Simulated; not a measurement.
# Rh(100) / 2 × (2 Cu(100), 2 Rh(100)) / Rh(100): do interface resistances add?

Do coherent reflections add up in Rh(100) / 2 × (2 Cu(100), 2 Rh(100)) / Rh(100)?

Main program and level: unnamed code; plane-wave DFT, PBE, PAW files; ballistic transport by layer matching (Landauer), zero bias.

### 1. The starting structure

The cell holds 14 atoms: 10 Rh and 4 Cu. Cell: a = 2.689 Å, b = 2.689 Å, c = 25.548 Å, α = 90.0°, β = 90.0°, γ = 90.0°. It derives from Rh and Cu. Regions: lead, 8 atoms (8 Rh); films, 6 atoms (4 Cu and 2 Rh). The structure is stacked along c, and the current runs across the ab planes.

### 2. With 2 films

The film is laid into the lead at the lead's in-plane lattice, and the cell closes on the lead's own image. The mesh across the current, 28×28, is finer than the density's, because channels open and close sharply across the zone. Energies from -1 to 1 eV in steps of 0.036 eV cover the slope of the Fermi function at 300 K, so the program can form a conductance.

The input, input.yaml:

```yaml
crystal:
  lattice:
    - [2.6891977995, 0.0, 0.0]
    - [0.0, 2.6891977995, 0.0]
    - [0.0, 0.0, 25.5477830365]
  atoms:
    - { symbol: Rh, position: [0.0, 0.0, 0.0372155579] }
    - { symbol: Rh, position: [0.5, 0.5, 0.1116466738] }
    - { symbol: Rh, position: [0.0, 0.0, 0.1860777897] }
    - { symbol: Rh, position: [0.5, 0.5, 0.2605089056] }
    - { symbol: Cu, position: [0.0, 0.0, 0.3296855687] }
    - { symbol: Cu, position: [0.5, 0.5, 0.393607779] }
    - { symbol: Rh, position: [0.0, 0.0, 0.4627844421] }
    - { symbol: Rh, position: [0.5, 0.5, 0.5372155579] }
    - { symbol: Cu, position: [0.0, 0.0, 0.606392221] }
    - { symbol: Cu, position: [0.5, 0.5, 0.6703144313] }
    - { symbol: Rh, position: [0.0, 0.0, 0.7394910944] }
    - { symbol: Rh, position: [0.5, 0.5, 0.8139222103] }
    - { symbol: Rh, position: [0.0, 0.0, 0.8883533262] }
    - { symbol: Rh, position: [0.5, 0.5, 0.9627844421] }
kpoints:
  mp_grid: { grid: [14, 14, 1] }
hamiltonian:
  xc: pbe
scf:
  occupations: { method: fermi_dirac, width: 0.1 }
output:
  transmission: { leads: [[0, 1]], kmesh: [28, 28], e_range: [-1.0, 1.0], de: 0.036 }
  write_potential: true
  write_density: true
  volumetric_format: npy
  elf: true
```

The run is started by

```bash
$ dft run input.yaml --threads 4 --pin off --max-ram 8192MiB --backend cpu --events-out ev --progress --plain --runs-dir out
```

Numbers of over 12 decimals in the logs are rounded to 6 here.

What it wrote:

```text
Engine: dft, aarch64-unknown-linux-gnu
Pseudopotentials: kind: paw
Pseudopotential: Rh, paw, valence charge 17, recommended cutoff 420 eV (normal), Rh.paw
Pseudopotential: Cu, paw, valence charge 19, recommended cutoff 420 eV (normal), Cu.paw
Functional definition: PBE
  parameter kappa = 0.804
  parameter beta = 0.066725
  exchange = pbe_x(kappa = kappa, mu = beta*pi^2/3)
  correlation = pbe_c(beta = beta)
Crystal: 14 atoms, lattice volume = 184.756 Å³
Basis set: ecut = 420 eV, 3673 PW (Γ)
Bands: 148, of which v1, the nominal top of the filled ones, is band 123 counted from 1 (122 counted from 0)
Symmetry: 16 space group operations
Space group: P4/nmm (ITA 129), of the structure as read, at distance tolerance 5.7e-5 Å
k-points: 36 of 196
Non-local potential: Rh, projectors of the file, l = 0: 3, l = 1: 2, l = 2: 2, l = 3: 1
Non-local potential: Cu, projectors of the file, l = 0: 3, l = 1: 2, l = 2: 3, l = 3: 1
PAW form: soft (Blöchl's): semilocal exchange-correlation on the pseudo side does not see the compensation charge
PAW one-centre angular grid: Rh, 590 points (default); XC on 64 Gauss nodes
PAW one-centre angular grid: Cu, 590 points (default); XC on 64 Gauss nodes
Initial density: superposition of atomic densities (neutral atoms: chi_scale 0, normalization atom), corrected by the library's trained network
Initial wavefunctions: pseudopotential atomic-orbital guess
Functional: x = pbe(κ = 0.804, μ = 0.219515), c = pbe(β = 0.066725)
SCF iter   1: F=—  HF=-90529.511805 eV  |F-HF|=—  |Δ(HF+E_count)|=         —  Δρ=1.62e-2  dr2=1.26e1  ethr=1.77e-3  ⟨swp⟩=4.8  Hψ=15789  notcnv=0  defer=215
preconditioner: auto → Kerker (q_TF=auto, 2.862 Å⁻¹)  [metal: Δε(μ)=0.013 eV  Ē_g=7.530 eV  σ=0.100 eV  W_gap=0.03  n_scr=74 (ndim 8)  ℏωp=31.6 eV  f_vac=0.000  D(μ)=15.75/eV (n_scr^D=198)]
SCF iter   2: F=—  HF=-90529.473379 eV  |F-HF|=—  |Δ(HF+E_count)|=   3.84e-2  Δρ=6.11e-3  dr2=4.37e0  ethr=1.77e-3  ⟨swp⟩=1.0  Hψ=6163  notcnv=0  defer=219
SCF iter   3: F=—  HF=-90529.447107 eV  |F-HF|=—  |Δ(HF+E_count)|=   2.63e-2  Δρ=4.01e-3  dr2=7.95e-1  ethr=1.77e-3  ⟨swp⟩=1.0  Hψ=5034  notcnv=0  defer=219
SCF iter   4: F=—  HF=-90529.439532 eV  |F-HF|=—  |Δ(HF+E_count)|=   7.57e-3  Δρ=1.58e-3  dr2=4.08e-2  ethr=3.23e-4  ⟨swp⟩=1.0  Hψ=5034  notcnv=0  defer=259
SCF iter   5: F=—  HF=-90529.438302 eV  |F-HF|=—  |Δ(HF+E_count)|=   1.23e-3  Δρ=7.27e-4  dr2=7.92e-3  ethr=1.66e-5  ⟨swp⟩=1.0  Hψ=5063  notcnv=0  defer=259
SCF iter   6: F=—  HF=-90529.438211 eV  |F-HF|=—  |Δ(HF+E_count)|=   9.14e-5  Δρ=1.34e-4  dr2=5.79e-5  ethr=3.22e-6  ⟨swp⟩=1.1  Hψ=5254  notcnv=0  defer=260
SCF iter   7: F=—  HF=-90529.438194 eV  |F-HF|=—  |Δ(HF+E_count)|=   1.70e-5  Δρ=8.57e-5  dr2=4.05e-5  ethr=2.35e-8  ⟨swp⟩=2.0  Hψ=8637  notcnv=0  defer=266
SCF iter   8: F=—  HF=-90529.438193 eV  |F-HF|=—  |Δ(HF+E_count)|=   3.77e-7  Δρ=6.55e-5  dr2=8.58e-6  ethr=1.64e-8  ⟨swp⟩=2.0  Hψ=6373  notcnv=0  defer=268
SCF iter   9: F=—  HF=-90529.438193 eV  |F-HF|=—  |Δ(HF+E_count)|=   9.54e-7  Δρ=8.17e-6  dr2=7.08e-7  ethr=3.49e-9  ⟨swp⟩=2.0  Hψ=6386  notcnv=0  defer=268
SCF iter  10: F=-90529.438193 eV  HF=-90529.438193 eV  |F-HF|=7.91e-8  |Δ(HF+E_count)|=   6.54e-8  Δρ=2.52e-6  dr2=8.30e-8  ethr=4.07e-11  ⟨swp⟩=8.1  Hψ=14771  notcnv=0
SCF 1 converged in 10 iterations: F = -90529.438193 eV  dr2 = 8.30e-8
  greatest PAW one-centre occupation: 1.000 electrons in one spin orbital (limit 2), on the Cu atom at site 9 (counted from 0), in its partial waves of l = 0
transmission: 564 of 5640 steps passed
transmission: 1128 of 5640 steps passed
[...]
transmission: 5640 of 5640 steps passed
SCF converged after 10 iterations
Free energy (F): -90529.438193 eV
Harris-Foulkes:  -90529.438193 eV  (|F-HF|=7.91e-8)
Internal energy: -90528.900778 eV  (E = F + TS)
E sigma→0 (E₀):  -90529.169485 eV
Entropy (-TS):   -0.537415 eV (-38.387 meV/atom)
Fermi energy:    20.839221 eV
--- Per-component energies (eV) ---
  E_band       = -2211.804875
  E_kinetic    = 6936.260916
  E_local      = -36692.814393  (includes V_loc(G=0)·N_el)
  E_nonlocal   = 5104.930970
  E_hartree    = 15102.228498
  E_xc         = -2578.969460
  E_vxc        = -3250.377722  (∫ρ·V_xc dr)
  E_paw        = -42518.763835  (= ΣΔE_a)
  E_vpaw       = -4514.283289  (= ΣTr[D̂ρ^β])
  E_aug_tail   = 0.009626  (compensation charges beyond the density's cutoff)
  E_ewald      = -35881.783099
  E_smearing   = -0.537415  (= −TS)
  E_closure    = -0.000000  (closes the sum)
  Σ components = -90529.438193   (vs F -90529.438193, Δ=0.00e0)
--- Band table (eV; the first three rows and the last of 36) ---
  k-point 0: bands = [... 119 lower, 20.2836, 20.5008, 20.5653, 20.6810, 20.6810, 20.8380, 20.8549, 21.0532, ... 21 higher]
  k-point 1: bands = [... 119 lower, 20.2323, 20.2648, 20.3711, 20.4852, 20.6060, 20.6288, 20.7943, 20.9200, ... 21 higher]
  k-point 2: bands = [... 119 lower, 19.9760, 19.9930, 20.1324, 20.1608, 20.4081, 20.4581, 20.8064, 20.8738, ... 21 higher]
  k-point 35: bands = [... 119 lower, 21.8349, 21.8446, 21.8446, 22.0735, 22.0735, 22.1167, 22.1167, 23.0824, ... 21 higher]
--- Transmission ---
  basis      : 69 plane waves across, 47 finite elements along
  points     : 120, standing for a mesh of 28 x 28
  filling    : by the input's occupations and mesh, since the crystals that have channels conduct as metals do. If one of these is a semiconductor, that mesh has misplaced its level
  energies   : 56 from -1.000000 to 0.980000 eV about the Fermi level, 0.036000 eV apart; the leads are filled to 0.000000 eV, and channels, transmission and decay are at 0.008000 eV
  crystal 0  : Rh1, at the sites [0, 1], period 1.9015 Å, over 15.21 Å; its Hamiltonian steps by up to 7.3 meV
    offset         : up to 0.0000 Å between an atom of the period and one for which it stands
    filled         : 15.1 meV under the level at which it is neutral
    channels       : 2.234694e0 a spin
    conductance    : 2.3756e15 S/m² at 300 K; may be off by some 0.0 % by where its bands' edges are placed, 3.5 % from the k-mesh, 0.6 % from the distance to neutral
    slowest decay  : 0.0128 /Å at (0.4286, 0.2857)
  junction   : crystal 0 to crystal 0, 0.70 to 24.34 Å
    transmission   : 5.840951e-1 a spin
    conductance    : 6.0112e14 S/m² at 300 K (6.2702e14 on every other point, 5.9855e14 on every other energy)
    error estimate : 0.4 % from the energy spacing and 0.5 % from band edges of the leads and from resonances (wavevectors taken as independent; lower de), 7.0 % from the k-mesh, 27.2 % from the steps of its leads' Hamiltonians or their offsets (lay more layers), 2.3 % from the distance to neutral
    resistance     : 1.2426e-3 Ω µm² beyond half of each lead's own
```

Run time: 2.9 min. Hardware: 4 threads of Arm Neoverse V2, shared host; peak memory 1.2 GiB; 10 min of CPU time.

The column dr2 measures how far the density is from self-consistency, as an energy; F and HF (Harris–Foulkes) agree once it is small.

Numbers from this step:

```
free energy                                                                : -90529.4382 eV
energy at zero smearing                                                    : -90529.1695 eV
Fermi energy                                                               : 20.84 eV
cell area                                                                  : 7.232 Å²
step of the lead's potential                                               : 7.3 meV
ballistic conductance of the lead                                          : 2.38e15 S/m²
estimated errors of the lead's conductance                                 : 0, 3.5, 0.6 % (band edges, k-mesh, distance from neutral)
lead conductance per cell                                                  : 2.217 G₀
conductance of the junction                                                : 6.01e14 S/m²
junction conductance per cell                                              : 0.5611 G₀
estimated errors of the junction's conductance                             : 0.4, 0.5, 7, 27.2, 2.3 % (energy step, band edges, k-mesh, leads' steps, distance from neutral)
area resistance that the stack adds (contact term taken off, spin by spin) : 1.243 fΩ m²
```

Per spin. Transmission, zone mean against energy, zero at the Fermi level:

energy (eV), transmission, zone mean and a bar from the least value:
```
   -1.000      0.668 ##############################
   -0.928      0.658 #############################
   -0.856      0.623 #########################
   -0.784      0.552 ################
   -0.712      0.459 ######
   -0.676      0.464 ######
   -0.604      0.450 #####
   -0.532      0.411 
   -0.460      0.418 #
   -0.388      0.421 #
   -0.316      0.434 ###
   -0.244      0.454 #####
   -0.172      0.423 #
   -0.100      0.480 ########
   -0.028      0.530 ##############
    0.008      0.584 ####################
    0.044      0.610 #######################
    0.080      0.596 ######################
    0.152      0.593 #####################
    0.224      0.567 ##################
    0.296      0.573 ###################
    0.368      0.541 ###############
    0.440      0.555 #################
    0.512      0.547 ################
    0.584      0.575 ###################
    0.656      0.566 ##################
    0.692      0.565 ##################
    0.764      0.580 ####################
    0.836      0.581 ####################
    0.908      0.587 #####################
    0.980      0.602 ######################
```

Per spin. The open channels, zone mean, lead by energy, zero at the Fermi level:

```csv
energy (eV),"open channels, zone mean, lead"
-1.000,2.13
-0.892,2.15
-0.820,2.17
-0.712,1.98
-0.640,2.06
-0.532,2.02
-0.424,2.03
-0.352,2.08
-0.244,2.09
-0.136,2.09
-0.064,2.13
0.008,2.23
0.044,2.26
0.116,2.29
0.224,2.36
0.332,2.37
0.404,2.56
0.512,2.19
0.620,1.71
0.692,1.37
0.800,1.17
0.872,1.02
0.980,0.940
```

Transmission over k1 and k2. At 0.0080 eV from the Fermi level.

Ten even steps from '_' (0.00) to '@' (1.87), each cell a mean:
```
::::..**======..____________++____________..======**..::
..----==--__..--::..______::::::______..::--..__--==----
::++++..__::====----::::--..__..--::::----====::__..++++
==++____--__::....::--==++--::--++==--::....::__--____++
__--__==++__@@@@**==--==++++==++++==--==**@@@@__++==__--
____::--==__####**++====++++##++++====++**####__==--::__
____..::--..==++++++++++====**====++++++++++==..--::..__
______..------==++++++==----==----==++++++==------..____
______..========++====__..::::::..__====++========..____
______--::==++++++==--::____..____::--==++++++==::--____
__==--..__::====%%====--....--....--====%%====::__..--==
______==..==++++++==--::____..____::--==++++++==..==____
______..========++====____..::..____====++========..____
______..------==++++++--::--==--::--++++++==------..____
______..--..==++++++++++====++====++++++++++==..--..____
____..--==__**##**++++==++++%%++++==++++**##**__==--..__
__--..==++__@@@@**======++++==++++======**@@@@__++==..--
--++__..==__--::..::--==++==::==++==--::..::--__==..__++
--====..__--====--------==..__..==--------====--__..====
__====--::__::==::..______--..--______..::==::__::--====
::::..**==--::..____________++____________..::--==**..::
::::::..--==..______________..______________..==--..::::
```
Columns: k1 (b1) from -0.5 to 0.464; rows upwards: k2 (b2) from -0.5 to 0.464.

Open channels over k1 and k2. At 0.0080 eV from the Fermi level.

Ten even steps from '_' (0.00) to '@' (4.00), each cell a mean:
```
@@@@@@##====..::::==++++++++@@++++++++==::::..====##@@@@
##%%##**::----======--++++++##++++++--======----::**##%%
++++==--==++########++**%%++%%++%%**++########++==--==++
====::==++::------########**##**########------::++==::==
__::__####::++++++++++++++++==++++++++++++++++::####__::
::::::####::++++++++++++++++++++++++++++++++++::####::::
++==::####**++++++++++++++++++++++++++++++++++**####::==
++++==--####++++++++++++++######++++++++++++++####--==++
========%%##==========@@##%%%%%%##@@==========##%%======
##++++++####++++++++**##%%@@@@@@%%##**++++++++####++++++
@@%%%%++%%##++++++++####@@@@@@@@@@####++++++++##%%++%%%%
%%++++++**##++++++++**##@@@@@@@@@@##**++++++++##**++++++
========%%##==========%%##%%%%%%##%%==========##%%======
++++++--####++++++++++**++######++**++++++++++####--++++
++==::**####++++++++++++++++++++++++++++++++++####**::==
--::::####::==================================::####::::
__::..####::++++++++++++++++++++++++++++++++++::####..::
--==..++++::------**********************------::++++..==
==++----====########**##@@++@@++@@##**########====----++
**%%##++::====++++++--======**======--++++++====::++##%%
@@@@%%##----..::::--========@@========--::::..----##%%@@
@@@@@@++====____==========%%@@%%==========____====++@@@@
```
Columns: k1 (b1) from -0.5 to 0.464; rows upwards: k2 (b2) from -0.5 to 0.464.

Electrostatic potential energy in the ca plane at fractional y = 0.000, with atoms of Rh and Cu within 0.2 Å of it. With pseudopotentials it is smooth inside the atoms' cores, unlike the true potential.

Ten even steps from '0' (-65 eV) to '9' (24 eV), each cell a mean:
```
72003899999400169999974347999972003899998533
85336999999743489999986568999985336999999755
98778999999987899999999899999998779999999988
99999999999999999999999999999999999999999999
99889999999998999999999999999999899999999999
97557999999865689999997679999997557999999877
73114899999510269999974347999973015899998644
61002799998400059999963336999961003899998433
```
Columns run along c (16.0 Å, from fractional 0.00 to 0.63 of the cell; values clipped at the 3rd and 97th percentile), rows up along a (2.7 Å). Atoms in or near the plane, at fractional coordinates: Rh at (0.04, 0.00), Rh at (0.19, 0.00), Cu at (0.33, 0.00), Rh at (0.46, 0.00), Cu at (0.61, 0.00).

Valence density in the ca plane at fractional y = 0.000, with atoms of Rh and Cu within 0.2 Å of it. It is the smooth field of the valence electrons, not physical close to the nuclei.

Values in e/Å³, 5 rows by 16 columns, each cell a mean:
```
 4  5  0  0  6  4  0  1 15  1  0  5  4  0  0 15
 1  1  0  0  1  1  0  0  1  0  0  1  1  0  0  1
 0  0  0  0  0  0  0  0  0  0  0  0  0  0  0  0
 2  2  0  0  2  1  0  0  2  0  0  2  2  0  0  2
 6  7  0  0  8  5  0  1 27  1  0  7  6  0  0 27
```
Columns run along c (16.0 Å, from fractional 0.00 to 0.63 of the cell), rows up along a (2.7 Å). Atoms in or near the plane, at fractional coordinates: Rh at (0.04, 0.00), Rh at (0.19, 0.00), Cu at (0.33, 0.00), Rh at (0.46, 0.00), Cu at (0.61, 0.00).

ELF in the ca plane at fractional y = 0.000, with atoms of Rh and Cu within 0.2 Å of it. It is the smooth field of the valence electrons, not physical close to the nuclei.

Ten even steps from '0' (0.16) to '9' (0.86), each cell a mean:
```
27886100001588740000004730000037886100000166
13653110010256410101000100011114653110110011
11220111111012101111100000111111210111111000
11111111111111111111111011111111111111111100
10110111111011011111110001111111110111111000
02441011111134311111100000111112441011110000
25775100001478630000002420001026775100000133
37887200001688850000005950000147886200000288
```
Columns run along c (16.0 Å, from fractional 0.00 to 0.63 of the cell), rows up along a (2.7 Å). Atoms in or near the plane, at fractional coordinates: Rh at (0.04, 0.00), Rh at (0.19, 0.00), Cu at (0.33, 0.00), Rh at (0.46, 0.00), Cu at (0.61, 0.00).

The lead's potential steps by 7.3 meV from period to period, small in itself. The program estimates the junction's conductance to 7 % from the k-mesh, 2.3 % from the leads' distance from neutral and 27 % from their steps; more lead layers would test the latter.

By hand: 1/G − 1/G_lead = 1/0.6011 − 1/2.376 = 1.24 fΩ m² with G in 10¹⁵ S/m².

[end of part 1 of 2]

[Logs are printed without paths, hosts, clocks, repeated set-up lines and the standing remarks that a program may print on its own settings, such as how far it seeks lower states.]

[Hosts, paths, dates, database ids (printed as entryN), source tags and the programs' standing remarks are cut or masked in the printed files.]
